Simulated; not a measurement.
# Se on Na(100): change of the work function, part 2 of 5

Wanted: Δφ(θ) for Se/Na(100), starting from the top site.

Plane-wave DFT, PBEsol, built-in PAW (the session's first sound run).

So far, work function, upper face (eV): step 2 (the clean slab) 2.60.

## Step 3: The covered slab, k-mesh 3×3×1, coverage 0.111 ML

System of this step: Se/Na(100). The cell holds 46 atoms: 45 Na and 1 Se. Its edges and angles: a = 12.690 Å, b = 12.690 Å, c = 29.085 Å, α = 90.0°, β = 90.0°, γ = 90.0°. Vacuum lies along c.

The clean slab as it ended is repeated in the plane and the adsorbate is set on one face; the cell's size fixes the coverage, and the k-mesh shrinks with it to keep the sampling density about even. Adsorbate and upper layers relax, since the dipole depends on the height.

Input file input.yaml:

```yaml
crystal:
  lattice:
    - [12.69, 0.0, 0.0]
    - [0.0, 12.69, 0.0]
    - [0.0, 0.0, 29.0849625032]
  atoms:
    - { symbol: Na, position: [0.0, 0.0, 0.3094382535] }
    - { symbol: Na, position: [0.1666666667, 0.1666666667, 0.3821562431] }
    - { symbol: Na, position: [0.0, 0.0, 0.4497990976] }
    - { symbol: Na, position: [0.1666666667, 0.1666666667, 0.5177900538] }
    - { symbol: Na, position: [0.0, 0.0, 0.5873125159] }
    - { symbol: Na, position: [0.0, 0.3333333333, 0.3094382535] }
    - { symbol: Na, position: [0.1666666667, 0.5, 0.3821562431] }
    - { symbol: Na, position: [0.0, 0.3333333333, 0.4497990976] }
    - { symbol: Na, position: [0.1666666667, 0.5, 0.5177900538] }
    - { symbol: Na, position: [0.0, 0.3333333333, 0.5873125159] }
    - { symbol: Na, position: [0.0, 0.6666666667, 0.3094382535] }
    - { symbol: Na, position: [0.1666666667, 0.8333333333, 0.3821562431] }
    - { symbol: Na, position: [0.0, 0.6666666667, 0.4497990976] }
    - { symbol: Na, position: [0.1666666667, 0.8333333333, 0.5177900538] }
    - { symbol: Na, position: [0.0, 0.6666666667, 0.5873125159] }
    - { symbol: Na, position: [0.3333333333, 0.0, 0.3094382535] }
    - { symbol: Na, position: [0.5, 0.1666666667, 0.3821562431] }
    - { symbol: Na, position: [0.3333333333, 0.0, 0.4497990976] }
    - { symbol: Na, position: [0.5, 0.1666666667, 0.5177900538] }
    - { symbol: Na, position: [0.3333333333, 0.0, 0.5873125159] }
    - { symbol: Na, position: [0.3333333333, 0.3333333333, 0.3094382535] }
    - { symbol: Na, position: [0.5, 0.5, 0.3821562431] }
    - { symbol: Na, position: [0.3333333333, 0.3333333333, 0.4497990976] }
    - { symbol: Na, position: [0.5, 0.5, 0.5177900538] }
    - { symbol: Na, position: [0.3333333333, 0.3333333333, 0.5873125159] }
    - { symbol: Na, position: [0.3333333333, 0.6666666667, 0.3094382535] }
    - { symbol: Na, position: [0.5, 0.8333333333, 0.3821562431] }
    - { symbol: Na, position: [0.3333333333, 0.6666666667, 0.4497990976] }
    - { symbol: Na, position: [0.5, 0.8333333333, 0.5177900538] }
    - { symbol: Na, position: [0.3333333333, 0.6666666667, 0.5873125159] }
    - { symbol: Na, position: [0.6666666667, 0.0, 0.3094382535] }
    - { symbol: Na, position: [0.8333333333, 0.1666666667, 0.3821562431] }
    - { symbol: Na, position: [0.6666666667, 0.0, 0.4497990976] }
    - { symbol: Na, position: [0.8333333333, 0.1666666667, 0.5177900538] }
    - { symbol: Na, position: [0.6666666667, 0.0, 0.5873125159] }
    - { symbol: Na, position: [0.6666666667, 0.3333333333, 0.3094382535] }
    - { symbol: Na, position: [0.8333333333, 0.5, 0.3821562431] }
    - { symbol: Na, position: [0.6666666667, 0.3333333333, 0.4497990976] }
    - { symbol: Na, position: [0.8333333333, 0.5, 0.5177900538] }
    - { symbol: Na, position: [0.6666666667, 0.3333333333, 0.5873125159] }
    - { symbol: Na, position: [0.6666666667, 0.6666666667, 0.3094382535] }
    - { symbol: Na, position: [0.8333333333, 0.8333333333, 0.3821562431] }
    - { symbol: Na, position: [0.6666666667, 0.6666666667, 0.4497990976] }
    - { symbol: Na, position: [0.8333333333, 0.8333333333, 0.5177900538] }
    - { symbol: Na, position: [0.6666666667, 0.6666666667, 0.5873125159] }
    - { symbol: Se, position: [0.0, 0.0, 0.6905617465] }
kpoints:
  mp_grid: { grid: [3, 3, 1] }
hamiltonian:
  xc: pbesol
scf:
  occupations: { method: fermi_dirac, width: 0.1 }
  convergence: { dr2_threshold: 1.0e-08 }
efield:
  axis: 3
  dipole_correction: true
  ramp_position: 0.97
  ramp_width: 0.06
relax:
  f_tol: 0.02
  max_steps: 60
  constraints:
    - { sites: [0, 1, 5, 6, 10, 11, 15, 16, 20, 21, 25, 26, 30, 31, 35, 36, 40, 41] }
output:
  bader: true
  write_potential: true
  write_density: true
  volumetric_format: npy
```

The run is started by

```
$ dft run input.yaml --threads 4 --pin off --max-ram 12288MiB --backend cpu --events-out ev --progress --plain --runs-dir out
```

Numbers of over 12 decimals in the logs are rounded to 6 here.

The log of the run:

```text
[...]
Crystal: 46 atoms, lattice volume = 4683.729 Å³
Basis set: ecut = 420 eV, 91517 PW (Γ), exchange–correlation on 180×180×400 points (8 copies of the dense FFT grid, shifted against one another)
Bands: 257, of which v1, the nominal top of the filled ones, is band 211 counted from 1 (210 counted from 0)
Symmetry: 8 space group operations
[...]
k-points: 3 of 9
[...]
SCF iter   1: F=—  HF=-71834.030098 eV  |F-HF|=—  |Δ(HF+E_count)|=         —  Δρ=4.20e-3  dr2=6.42e0  ethr=1.77e-3  p=-0.836 e·Å  D=-3.23e-2 V/Å  ΔV_dip=0.94 eV  dr2_dipole=1.24e0  V_vac-E_F(+/−)=3.69/2.75 eV  ⟨swp⟩=20.3  Hψ=3660  notcnv=0  defer=16
[...]
SCF iter  13: F=-71833.131285 eV  HF=-71833.131285 eV  |F-HF|=8.73e-10  |Δ(HF+E_count)|=   1.62e-8  Δρ=2.07e-7  dr2=9.55e-9  ethr=2.38e-12  p=-1.170 e·Å  D=-4.52e-2 V/Å  ΔV_dip=1.31 eV  dr2_dipole=1.01e-9  V_vac-E_F(+/−)=3.95/2.64 eV  ⟨swp⟩=10.3  Hψ=5847  notcnv=0
SCF 1 converged in 13 iterations: F = -71833.131285 eV  dr2 = 9.55e-9
[...]
relax step   1: F+E_penalty+E_count = -71833.13128498 eV  Δ(F+E_penalty+E_count) = +0.000e0 eV  max|allowed force component| = 1.038e0 eV/Å  Δτ_max = 0.0000 Å  (13 SCF iters, accepted)
[...]
SCF iter   9: F=-71833.312124 eV  HF=-71833.312124 eV  |F-HF|=5.82e-10  |Δ(HF+E_count)|=  8.15e-10  Δρ=4.72e-8  dr2=8.31e-10  ethr=2.38e-12  p=-1.092 e·Å  D=-4.22e-2 V/Å  ΔV_dip=1.23 eV  dr2_dipole=1.28e-10  V_vac-E_F(+/−)=3.87/2.64 eV  ⟨swp⟩=10.0  Hψ=3702  notcnv=0
SCF 2 converged in 9 iterations: F = -71833.312124 eV  dr2 = 8.31e-10
relax step   2: F+E_penalty+E_count = -71833.31212439 eV  Δ(F+E_penalty+E_count) = -1.808e-1 eV  max|allowed force component| = 9.436e-1 eV/Å  Δτ_max = 0.1992 Å  (9 SCF iters, accepted)
SCF iter   1: F=—  HF=-71833.521350 eV  |F-HF|=—  |Δ(HF+E_count)|=         —  Δρ=9.19e-4  dr2=2.48e-1  ethr=2.24e-4  p=-1.092 e·Å  D=-4.22e-2 V/Å  ΔV_dip=1.23 eV  dr2_dipole=1.83e-2  V_vac-E_F(+/−)=3.88/2.65 eV  ⟨swp⟩=3.7  Hψ=1152  notcnv=0
[...]
SCF iter   9: F=-71833.495296 eV  HF=-71833.495296 eV  |F-HF|=2.75e-9  |Δ(HF+E_count)|=   4.86e-9  Δρ=1.36e-7  dr2=3.87e-9  ethr=2.38e-12  p=-1.020 e·Å  D=-3.94e-2 V/Å  ΔV_dip=1.15 eV  dr2_dipole=4.83e-10  V_vac-E_F(+/−)=3.79/2.64 eV  ⟨swp⟩=10.0  Hψ=3604  notcnv=0
SCF 3 converged in 9 iterations: F = -71833.495296 eV  dr2 = 3.87e-9
relax step   3: F+E_penalty+E_count = -71833.49529610 eV  Δ(F+E_penalty+E_count) = -1.832e-1 eV  max|allowed force component| = 2.775e-1 eV/Å  Δτ_max = 0.1948 Å  (9 SCF iters, accepted)
[... from here on, the SCF cycles and remarks between the steps are left out ...]
relax step   4: F+E_penalty+E_count = -71833.61718450 eV  Δ(F+E_penalty+E_count) = -1.219e-1 eV  max|allowed force component| = 3.162e-1 eV/Å  Δτ_max = 0.1945 Å  (8 SCF iters, accepted)
relax step   5: F+E_penalty+E_count = -71833.76496280 eV  Δ(F+E_penalty+E_count) = -1.478e-1 eV  max|allowed force component| = 3.079e-1 eV/Å  Δτ_max = 0.1947 Å  (8 SCF iters, accepted)
relax step   6: F+E_penalty+E_count = -71833.95110344 eV  Δ(F+E_penalty+E_count) = -1.861e-1 eV  max|allowed force component| = 2.948e-1 eV/Å  Δτ_max = 0.1947 Å  (9 SCF iters, accepted)
relax step   7: F+E_penalty+E_count = -71834.21590616 eV  Δ(F+E_penalty+E_count) = -2.648e-1 eV  max|allowed force component| = 2.781e-1 eV/Å  Δτ_max = 0.1948 Å  (8 SCF iters, accepted)
relax step   8: F+E_penalty+E_count = -71834.50267564 eV  Δ(F+E_penalty+E_count) = -2.868e-1 eV  max|allowed force component| = 2.794e-1 eV/Å  Δτ_max = 0.1931 Å  (9 SCF iters, accepted)
relax step   9: F+E_penalty+E_count = -71834.80840024 eV  Δ(F+E_penalty+E_count) = -3.057e-1 eV  max|allowed force component| = 3.137e-1 eV/Å  Δτ_max = 0.1966 Å  (9 SCF iters, accepted)
relax step  10: F+E_penalty+E_count = -71835.11302580 eV  Δ(F+E_penalty+E_count) = -3.046e-1 eV  max|allowed force component| = 3.075e-1 eV/Å  Δτ_max = 0.1947 Å  (9 SCF iters, accepted)
relax step  11: F+E_penalty+E_count = -71835.37229033 eV  Δ(F+E_penalty+E_count) = -2.593e-1 eV  max|allowed force component| = 2.376e-1 eV/Å  Δτ_max = 0.1939 Å  (9 SCF iters, accepted)
relax step  12: F+E_penalty+E_count = -71835.51764542 eV  Δ(F+E_penalty+E_count) = -1.454e-1 eV  max|allowed force component| = 1.662e-1 eV/Å  Δτ_max = 0.1983 Å  (8 SCF iters, accepted)
relax step  13: F+E_penalty+E_count = -71835.51451990 eV  Δ(F+E_penalty+E_count) = +3.126e-3 eV  max|allowed force component| = 4.689e-2 eV/Å  Δτ_max = 0.1879 Å  (8 SCF iters, rejected (line search))
relax step  14: F+E_penalty+E_count = -71835.53250421 eV  Δ(F+E_penalty+E_count) = -1.486e-2 eV  max|allowed force component| = 5.089e-2 eV/Å  Δτ_max = 0.0916 Å  (7 SCF iters, accepted)
SCF iter   1: F=—  HF=-71835.534575 eV  |F-HF|=—  |Δ(HF+E_count)|=         —  Δρ=9.80e-5  dr2=3.83e-3  ethr=6.81e-6  p=-0.121 e·Å  D=-4.69e-3 V/Å  ΔV_dip=0.14 eV  dr2_dipole=2.21e-5  V_vac-E_F(+/−)=2.76/2.63 eV  ⟨swp⟩=3.0  Hψ=1735  notcnv=0
[...]
SCF iter   7: F=-71835.533143 eV  HF=-71835.533143 eV  |F-HF|=1.72e-9  |Δ(HF+E_count)|=   3.26e-9  Δρ=1.78e-7  dr2=4.03e-9  ethr=2.38e-12  p=-0.120 e·Å  D=-4.62e-3 V/Å  ΔV_dip=0.13 eV  dr2_dipole=1.25e-10  V_vac-E_F(+/−)=2.76/2.63 eV  ⟨swp⟩=10.0  Hψ=4229  notcnv=0
SCF 15 converged in 7 iterations: F = -71835.533143 eV  dr2 = 4.03e-9
relax step  15: F+E_penalty+E_count = -71835.53314290 eV  Δ(F+E_penalty+E_count) = -6.387e-4 eV  max|allowed force component| = 1.637e-2 eV/Å  Δτ_max = 0.0400 Å  (7 SCF iters, accepted)
NSCF: frozen V_eff on 3 k-points
[...]
SCF converged after 7 iterations
Free energy (F): -71835.533143 eV
[...]
Internal energy: -71834.828542 eV  (E = F + TS)
E sigma→0 (E₀):  -71835.180843 eV
Entropy (-TS):   -0.704601 eV (-15.317 meV/atom)
Fermi energy:    -1.014695 eV
Dipole field:    D = -0.004619 V/Å  (p = -0.119569 e·Å, saw-weighted, corrected)
Work function:   Φ+ = 2.7625 eV   Φ− = 2.6281 eV
[...]
--- Forces (eV/Å), atoms counted from 1 ---
  atom   1  Na     0.00000000     0.00000000    -0.00247227
  atom   2  Na     0.06339401     0.06339401    -0.04374879
  atom   3  Na     0.00000000     0.00000000    -0.00164042
  atom   4  Na    -0.00078602    -0.00078602    -0.00635196
  atom   5  Na    -0.00000000     0.00000000    -0.00506331
  atom   6  Na     0.00000000     0.00146878     0.03273029
  atom   7  Na     0.00090487     0.00000000     0.00079951
  atom   8  Na     0.00000000    -0.00349242     0.00456630
  atom   9  Na    -0.00198286     0.00000000     0.00035473
  atom  10  Na     0.00000000    -0.00635097     0.00181290
  atom  11  Na     0.00000000    -0.00146878     0.03273029
  atom  12  Na     0.06339401    -0.06339401    -0.04374879
  atom  13  Na     0.00000000     0.00349242     0.00456630
  atom  14  Na    -0.00078602     0.00078602    -0.00635196
  atom  15  Na     0.00000000     0.00635097     0.00181290
  atom  16  Na     0.00146878     0.00000000     0.03273029
  atom  17  Na     0.00000000     0.00090487     0.00079951
  atom  18  Na    -0.00349242     0.00000000     0.00456630
  atom  19  Na     0.00000000    -0.00198286     0.00035473
  atom  20  Na    -0.00635097     0.00000000     0.00181290
  atom  21  Na     0.00042974     0.00042974     0.03165185
  atom  22  Na    -0.00000000     0.00000000    -0.10818661
  atom  23  Na    -0.00306427    -0.00306427     0.00678600
  atom  24  Na     0.00000000     0.00000000    -0.01637132
  atom  25  Na    -0.00130351    -0.00130351     0.00475068
  atom  26  Na     0.00042974    -0.00042974     0.03165185
  atom  27  Na     0.00000000    -0.00090487     0.00079951
  atom  28  Na    -0.00306427     0.00306427     0.00678600
  atom  29  Na     0.00000000     0.00198286     0.00035473
  atom  30  Na    -0.00130351     0.00130351     0.00475068
  atom  31  Na    -0.00146878     0.00000000     0.03273029
  atom  32  Na    -0.06339401     0.06339401    -0.04374879
  atom  33  Na     0.00349242     0.00000000     0.00456630
  atom  34  Na     0.00078602    -0.00078602    -0.00635196
  atom  35  Na     0.00635097     0.00000000     0.00181290
  atom  36  Na    -0.00042974     0.00042974     0.03165185
  atom  37  Na    -0.00090487     0.00000000     0.00079951
  atom  38  Na     0.00306427    -0.00306427     0.00678600
  atom  39  Na     0.00198286     0.00000000     0.00035473
  atom  40  Na     0.00130351    -0.00130351     0.00475068
  atom  41  Na    -0.00042974    -0.00042974     0.03165185
  atom  42  Na    -0.06339401    -0.06339401    -0.04374879
  atom  43  Na     0.00306427     0.00306427     0.00678600
  atom  44  Na     0.00078602     0.00078602    -0.00635196
  atom  45  Na     0.00130351     0.00130351     0.00475068
  atom  46  Se     0.00000000     0.00000000     0.00033645
  max |Σ_I F_I| component: 8.55e-6 eV/Å
--- Band table (eV) ---
  k-point 0: bands = [... 207 lower, -1.3357, -1.1664, -1.1664, -1.0666, -1.0543, -0.9067, -0.4423, -0.3356, ... 42 higher]
  k-point 1: bands = [... 207 lower, -1.3800, -1.1184, -1.0250, -0.8491, -0.8281, -0.7274, -0.6722, -0.6258, ... 42 higher]
  k-point 2: bands = [... 207 lower, -1.2938, -1.2839, -1.1267, -1.1163, -0.9887, -0.9741, -0.7285, -0.7248, ... 42 higher]
--- Relaxed structure (15 steps of the walk, 14 accepted, 0 SCFs on fresh bases) ---
  F+E_penalty+E_count = -71835.53314290 eV   max|allowed force component| = 1.637e-2 eV/Å
  atoms:
    - { symbol: Na, position: [0.0, 0.0, 0.309438] }
    - { symbol: Na, position: [0.166667, 0.166667, 0.382156] }
    - { symbol: Na, position: [0, 0.0, 0.437444] }
    - { symbol: Na, position: [0.183848, 0.183848, 0.514588] }
    - { symbol: Na, position: [0, 0.0, 0.544223] }
    - { symbol: Na, position: [0.0, 0.3333333333, 0.309438] }
    - { symbol: Na, position: [0.166667, 0.5, 0.382156] }
    - { symbol: Na, position: [0, 0.334395, 0.451121] }
    - { symbol: Na, position: [0.151441, 0.5, 0.529534] }
    - { symbol: Na, position: [0, 0.218346, 0.613997] }
    - { symbol: Na, position: [0.0, 0.6666666667, 0.309438] }
    - { symbol: Na, position: [0.166667, 0.8333333333, 0.382156] }
    - { symbol: Na, position: [0, 0.665605, 0.451121] }
    - { symbol: Na, position: [0.183848, 0.816152, 0.514588] }
    - { symbol: Na, position: [0, 0.781654, 0.613997] }
    - { symbol: Na, position: [0.3333333333, 0.0, 0.309438] }
    - { symbol: Na, position: [0.5, 0.166667, 0.382156] }
    - { symbol: Na, position: [0.334395, 0, 0.451121] }
    - { symbol: Na, position: [0.5, 0.151441, 0.529534] }
    - { symbol: Na, position: [0.218346, 0, 0.613997] }
    - { symbol: Na, position: [0.3333333333, 0.3333333333, 0.309438] }
    - { symbol: Na, position: [0.5, 0.5, 0.382156] }
    - { symbol: Na, position: [0.341753, 0.341753, 0.451327] }
    - { symbol: Na, position: [0.5, 0.5, 0.524871] }
    - { symbol: Na, position: [0.336303, 0.336303, 0.593169] }
    - { symbol: Na, position: [0.3333333333, 0.6666666667, 0.309438] }
    - { symbol: Na, position: [0.5, 0.8333333333, 0.382156] }
    - { symbol: Na, position: [0.341753, 0.658247, 0.451327] }
    - { symbol: Na, position: [0.5, 0.848559, 0.529534] }
    - { symbol: Na, position: [0.336303, 0.663697, 0.593169] }
    - { symbol: Na, position: [0.6666666667, 0.0, 0.309438] }
    - { symbol: Na, position: [0.8333333333, 0.166667, 0.382156] }
    - { symbol: Na, position: [0.665605, 0, 0.451121] }
    - { symbol: Na, position: [0.816152, 0.183848, 0.514588] }
    - { symbol: Na, position: [0.781654, 0, 0.613997] }
    - { symbol: Na, position: [0.6666666667, 0.3333333333, 0.309438] }
    - { symbol: Na, position: [0.8333333333, 0.5, 0.382156] }
    - { symbol: Na, position: [0.658247, 0.341753, 0.451327] }
    - { symbol: Na, position: [0.848559, 0.5, 0.529534] }
    - { symbol: Na, position: [0.663697, 0.336303, 0.593169] }
    - { symbol: Na, position: [0.6666666667, 0.6666666667, 0.309438] }
    - { symbol: Na, position: [0.8333333333, 0.8333333333, 0.382156] }
    - { symbol: Na, position: [0.658247, 0.658247, 0.451327] }
    - { symbol: Na, position: [0.816152, 0.816152, 0.514588] }
    - { symbol: Na, position: [0.663697, 0.663697, 0.593169] }
    - { symbol: Se, position: [0, 0.0, 0.638474] }
--- Bader charges: 46 sites ---
  site symbol  charge [e]  shift [e] shared [e]
     0     Na     -0.3175     0.0000    -0.3175
     1     Na      0.1896     0.0000     0.1896
     2     Na      0.0020     0.0000     0.0020
     3     Na     -0.3656     0.0000    -0.3656
     4     Na      0.0928     0.0001     0.0928
     5     Na     -0.1343     0.0000    -0.1343
     6     Na      0.2079     0.0000     0.2073
     7     Na      0.0298     0.0000     0.0270
     8     Na      0.2733     0.0000     0.2650
     9     Na      0.6182     0.0001     0.6182
    10     Na     -0.1343     0.0000    -0.1343
    11     Na      0.1896     0.0000     0.1896
    12     Na      0.0298     0.0000     0.0270
    13     Na     -0.3656     0.0000    -0.3656
    14     Na      0.6182     0.0001     0.6182
    15     Na     -0.1343     0.0000    -0.1343
    16     Na      0.2079     0.0000     0.2073
    17     Na      0.0298     0.0000     0.0270
    18     Na      0.2733     0.0000     0.2650
    19     Na      0.6182     0.0001     0.6182
    20     Na     -0.1327     0.0000    -0.1327
    21     Na     -0.2679     0.0000    -0.2679
    22     Na      0.1037     0.0000     0.1037
    23     Na      0.2007     0.0000     0.2007
    24     Na     -0.2726     0.0000    -0.2726
    25     Na     -0.1328     0.0000    -0.1328
    26     Na      0.2079     0.0000     0.2073
    27     Na      0.1037     0.0000     0.1037
    28     Na      0.2733     0.0000     0.2650
    29     Na     -0.2726     0.0000    -0.2726
    30     Na     -0.1343     0.0000    -0.1343
    31     Na      0.1896     0.0000     0.1896
    32     Na      0.0298     0.0000     0.0270
    33     Na     -0.3655     0.0000    -0.3655
    34     Na      0.6182     0.0001     0.6182
    35     Na     -0.1328     0.0000    -0.1328
    36     Na      0.2079     0.0000     0.2073
    37     Na      0.1037     0.0000     0.1037
    38     Na      0.2733     0.0000     0.2650
    39     Na     -0.2726     0.0000    -0.2726
    40     Na     -0.1328     0.0000    -0.1328
    41     Na      0.1896     0.0000     0.1896
    42     Na      0.1037     0.0000     0.1037
    43     Na     -0.3656     0.0000    -0.3656
    44     Na     -0.2726     0.0000    -0.2726
    45     Se     -1.7328     0.0003    -1.7328
  maxima off the nuclei: 2, with 0.0469 electrons
  on the straight line to a nucleus their density falls by 2.4e-5 of itself; PAW files or a low cutoff
  can make one that falls by little (a run on other files and one at a higher cutoff tell): if they did, read the shared
  charge, to which what the maxima have on the atom's side is counted
  estimated error of the sums over rays = 6.3e-4 e
```

Run time: 32 min. Hardware: 4 threads of Arm Neoverse V1, shared host; peak memory 11 GiB.

The steps of the relaxation:

```tsv
step	energy less that of the first step (eV)	largest force component (eV/Å)
1	0.0000	1.0385
2	-0.1808	0.9436
3	-0.3640	0.2775
4	-0.4859	0.3162
5	-0.6337	0.3079
6	-0.8198	0.2948
7	-1.0846	0.2781
8	-1.3714	0.2794
9	-1.6771	0.3137
10	-1.9817	0.3075
11	-2.2410	0.2376
12	-2.3864	0.1662
13	-2.3832	0.0469
14	-2.4012	0.0509
15	-2.4019	0.0164
```

Relaxation step 13 was tried and not accepted.

Forces are held to the 8 operations that the run works with; a distortion that breaks them can't arise in this run.

The atoms that moved most (Å):

```tsv
atom	dx	dy	dz	length
Na10	0.000	-1.459	0.776	1.653
Na20	-1.459	0.000	0.776	1.653
Na15	0.000	1.459	0.776	1.653
Na35	1.459	0.000	0.776	1.653
Se46	0.000	0.000	-1.515	1.515
Na5	0.000	0.000	-1.253	1.253
Na19	0.000	-0.193	0.342	0.392
Na29	0.000	0.193	0.342	0.392
```

This step gave:

```
energy at zero smearing        : -71835.1808 eV
work function, upper face      : 2.763 eV
work function, lower face      : 2.628 eV
dipole along the normal        : -0.1196 e·Å
step between the vacuum levels : 0.1344 eV
```

Running mean over 2.115 Å of the planar mean; the ramp of the sawtooth is left out. Electron's electrostatic potential energy less the Fermi level against z:

```tsv
z (Å)	electron's electrostatic potential energy less the Fermi level (eV)
3.5	2.63
4.0	2.63
4.5	2.62
5.0	2.61
5.5	2.60
6.0	2.55
6.5	2.44
7.0	2.21
7.5	1.66
8.0	0.431
8.5	-0.588
9.0	-0.887
9.5	-0.921
10.0	-0.884
10.5	-0.866
11.0	-0.905
11.5	-1.04
12.0	-1.24
12.5	-1.08
13.0	-0.911
13.5	-0.884
14.0	-0.908
14.5	-0.907
15.0	-1.06
15.5	-1.04
16.0	-0.759
16.5	-0.421
17.0	-0.459
17.5	-0.593
18.0	-0.412
18.5	0.311
19.0	1.30
19.5	2.04
20.0	2.43
20.5	2.65
21.0	2.72
21.5	2.75
22.0	2.76
22.5	2.76
23.0	2.76
23.5	2.76
24.0	2.76
24.5	2.76
25.0	2.76
25.5	2.76
```

The relaxation took 15 steps and lowered the energy by 2.4 eV; the largest force on the free atoms ends at 0.016 eV/Å.

The covered face has 2.76 eV, +0.16 eV against the clean one; the bare back face has moved by +0.03 eV, a measure of how thin the slab is.

(Part 2 of 5 ends here.)

[Logs are printed without paths, hosts, clocks, repeated set-up lines and the standing remarks that a program may print on its own settings, such as how far it seeks lower states.]

[Hosts, paths, dates, database ids (printed as entryN), source tags and the programs' standing remarks are cut or masked in the printed files.]

[Maps of the electrostatic potential energy from the program leave out the sawtooth potential of an applied field or a dipole correction, so their vacuum need not be flat; planar profiles and work functions include it.]
